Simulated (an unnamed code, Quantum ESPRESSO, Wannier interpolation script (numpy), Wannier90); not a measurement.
# 1T CrSeTe monolayer in the unnamed code and in Quantum ESPRESSO with Wannier90, part 2 of 2

The same cell of 1T CrSeTe monolayer goes through two programs. Which numbers are robust?

unnamed code, and Quantum ESPRESSO with Wannier90; PBE with U = 1.75 eV on Cr, plane waves, spinors with spin–orbit coupling; Wannier interpolation.

So far, Hall conductivity along the spin axis (e²/h): step 7 (Berry-phase sums) 0.196.

**11. Wannier90**

The subspace is chosen for smoothness across the zone with the frozen states kept; with no localisation steps the functions are the projections of the trial orbitals on that subspace.

The input, w.win:

```
num_wann = 28
num_bands = 94
exclude_bands = 1-28
dis_win_max = 20.81
dis_froz_max = 3.79
dis_num_iter = 40
dis_conv_tol = 1e-7
dis_mix_ratio = 0.8
num_iter = 0
conv_tol = 1e-6
conv_window = 4
num_print_cycles = 50
guiding_centres = true
spinors = true
spn_formatted = true
write_u_matrices = true
begin projections
f=-0.000000,0.000000,0.511479:s;d
f=0.333333,0.666667,0.597626:s;p
f=0.666667,0.333333,0.390895:s;p
end projections
begin unit_cell_cart
ang
 3.55744529 0.00000000 0.00000000
 -1.77872265 3.08083800 0.00000000
 0.00000000 0.00000000 16.08000000
end unit_cell_cart
begin atoms_frac
Cr -0.00000000 0.00000000 0.51147922
Se 0.33333333 0.66666667 0.59762602
Te 0.66666667 0.33333333 0.39089476
end atoms_frac
mp_grid = 5 5 1
begin kpoints
 0.0000000000 0.0000000000 0.0000000000
 0.0000000000 0.2000000000 0.0000000000
 0.0000000000 0.4000000000 0.0000000000
 ... (the rest of the uniform mesh)
end kpoints
```

Started as:

```bash
OMP_NUM_THREADS=1 mpirun -n 4 wannier90.x w > wannier90.out
```

Wannier90's subspace iteration was stopped at its cap, which is common practice; the check of the interpolation is the first test of the model.

This step gave:

| Item | Value |
| --- | --- |
| gauge-invariant spread | 30.45 Å² |
| diagonal spread | 0.06997 Å² |
| off-diagonal spread | 13.76 Å² |
| total spread | 44.28 Å² |

Interpolated by postw90 (geninterp) along a path through the zone, the model misses the run's bands near the Fermi energy by 17 meV r.m.s. (61 meV at most).

**12. Interpolation on dense meshes**

The same sums are made on Wannier90's model.

A script takes Wannier90's subspace and gauge as they are, with no iterations of its own, and reads the exact spin matrices. Pairs of states closer than 0.02 eV are damped in the spin and orbital sums (the key broadening serves the optics alone). Meshes are rounded to multiples of the Wannier mesh, and the results are averaged over the point group, which imposes its zeros and equalities. The cell holds 16.1 Å along the normal, vacuum included. Logs give S/cm of that cell; tables and results give the sheet's conductance, and components with a current or field along the normal have no meaning. The axis is that of the majority spin, which the programs print as a positive magnetization.

The input, berry.in:

```
seed = w
model = wannier90
reduce_mesh = true
fermi_energy = 0.79414
temperature = 300
threads = 4
electrons = 18
moments = -0.000 -0.000 2.986  0.000 -0.000 -0.229  0.000 -0.000 -0.126
meshes = 55 55 1  115 115 1  170 170 1
outer_window = -12.52 20.81
frozen_window = -12.52 3.79
broadening = 0.05
plane = -0.5 -0.5 -0.0  1 0 0  0 1 0
plane_points = 61
node_window = 0.2
node_mesh = 14
```

Started as:

```bash
python berry.py berry.in
```

Elapsed: 6.7 s, on 4 threads; peak memory 0.19 GiB.

Counting electrons on the dense mesh moves the Fermi energy by +56 meV from the typed one; the mesh and smearing of the self-consistent run and the miss of the model all enter. All sums of the script use the moved value.

The model follows the run's bands within 1.5 eV of the Fermi energy to 17 meV r.m.s. and 61 meV at worst, inside the 50 and 400 meV that were set as limits.

On the meshes from coarse to fine the Hall conductance at 300 K reads 0.194, 0.194 and 0.193 e²/h. The last step changes it by under 1 %, so at the Fermi energy the sum has settled for this model.

On the meshes from coarse to fine the spin Hall component z:xy at 300 K reads 0.232, 0.230 and 0.230 (hbar/e) e²/h. The last step changes it by under 1 %, so at the Fermi energy the sum has settled for this model.

**13. The two chains compared**

Potentials: norm-conserving in the unnamed code, norm-conserving in Quantum ESPRESSO (PseudoDojo in both, but not the same files for Te). Cutoffs 1020 and 1088.5 eV, self-consistent meshes 7×7×1 and 7×7×1, smearing 0.05 and 0.05 eV. U acts on each program's own orbitals.

| quantity | unnamed code | Quantum ESPRESSO |
| --- | --- | --- |
| Hall conductivity, xy (e²/h) | 0.196 | 0.193 |
| Nernst conductivity, xy (nA/K) | 0.013 | 0.004 |
| spin Hall conductivity ((hbar/e) e²/h) | 0.228 | 0.23 |
| miss along the path near the Fermi energy, r.m.s. (eV) | 0.01346 | 0.0171 |

The runs together. Anomalous Hall conductivity against shift of the Fermi energy, zero at the neutral filling:

| shift of the Fermi energy (eV) | unnamed code (e²/h) | Quantum ESPRESSO (e²/h) |
| --- | --- | --- |
| -1.50 | 1.54 | 1.72 |
| -1.40 | -1.06 | -0.823 |
| -1.30 | -1.70 | -1.66 |
| -1.20 | -1.25 | -1.29 |
| -1.10 | -1.16 | -1.25 |
| -1.00 | -0.542 | -0.505 |
| -0.90 | -0.313 | -0.318 |
| -0.80 | 0.202 | 0.206 |
| -0.65 | 0.466 | 0.427 |
| -0.55 | 0.35 | 0.334 |
| -0.45 | 0.22 | 0.206 |
| -0.35 | 0.203 | 0.145 |
| -0.25 | 0.273 | 0.192 |
| -0.15 | 0.256 | 0.259 |
| -0.05 | 0.198 | 0.195 |
| 0.00 | 0.196 | 0.193 |
| 0.05 | 0.194 | 0.193 |
| 0.15 | 0.191 | 0.194 |
| 0.25 | 0.19 | 0.197 |
| 0.35 | 0.194 | 0.205 |
| 0.45 | 0.207 | 0.22 |
| 0.55 | 0.234 | 0.244 |
| 0.65 | 0.273 | 0.277 |
| 0.80 | 0.338 | 0.332 |
| 0.90 | 0.371 | 0.363 |
| 1.00 | 0.347 | 0.352 |
| 1.10 | 0.273 | 0.267 |
| 1.20 | 0.214 | 0.223 |
| 1.30 | 0.066 | 0.094 |
| 1.40 | -0.164 | -0.119 |
| 1.50 | -0.296 | -0.293 |

**14. By hand**

The log gives 46.5 S/cm for a cell 16.08 Å high. A sheet's conductance is that value times the height: 46.5 S/cm × 16.08×10⁻⁸ cm = 0.748×10⁻⁵ S. One quantum is e²/h = 3.874×10⁻⁵ S, so the sheet carries 0.193 e²/h, whatever the vacuum.

**15. Summary of results**

```
Hall conductivity, xy, unnamed           : 0.196 e²/h
Hall conductivity, xy, Quantum ESPRESSO  : 0.193 e²/h
spin Hall conductivity, unnamed          : 0.228 (hbar/e) e²/h
spin Hall conductivity, Quantum ESPRESSO : 0.23 (hbar/e) e²/h
```

In words: The Hall conductivities, 0.196 and 0.193, differ by 1.5 % of the larger. The spin Hall conductivities, 0.228 and 0.23, differ by 0.87 % of the larger. A shift of the Fermi energy by ±0.1 eV moves the largest component of the unnamed-code model between 0.193 and 0.209 e²/h. Over the scan the two curves (xy) lie furthest apart at a shift of -1.45 eV (0.425 against 0.731), which is 17 % of the larger curve's peak. Both models are summed by one script on like meshes, so this tests the states and the Wannier functions, not the sum. The spin operators differ too: projected for the unnamed code, exact for Quantum ESPRESSO. The self-consistent runs give net moments of 2.83 and 2.84 μB a cell. In the results only the spin Hall component with the spin along the moments is given; where spin–orbit splittings are small, it also hangs on the damping of close pairs (0.02 eV here). Only the intrinsic part is computed; wherever there are carriers, scattering adds side-jump and skew parts of either sign. The typed magnetic state was kept; it was not shown to be the lowest, and a real sample may order otherwise.

[Logs and program files are shortened in this print: banners, set-up blocks, solver, clock and traceback lines can be left out without a mark of their own.]

[Logs are printed without paths, hosts, clocks, repeated set-up lines and the standing remarks that a program may print on its own settings, such as how far it seeks lower states.]

[Hosts, paths, dates, database ids (printed as entryN), source tags and the programs' standing remarks are cut or masked in the printed files.]

[Where a cell is said to come from a database of computed structures, the database is the Materials Project.]

[Lattice constants of own cells that a recipe calls measured were typed without a cited source.]

[This study's Quantum ESPRESSO runs used version 7.5.]
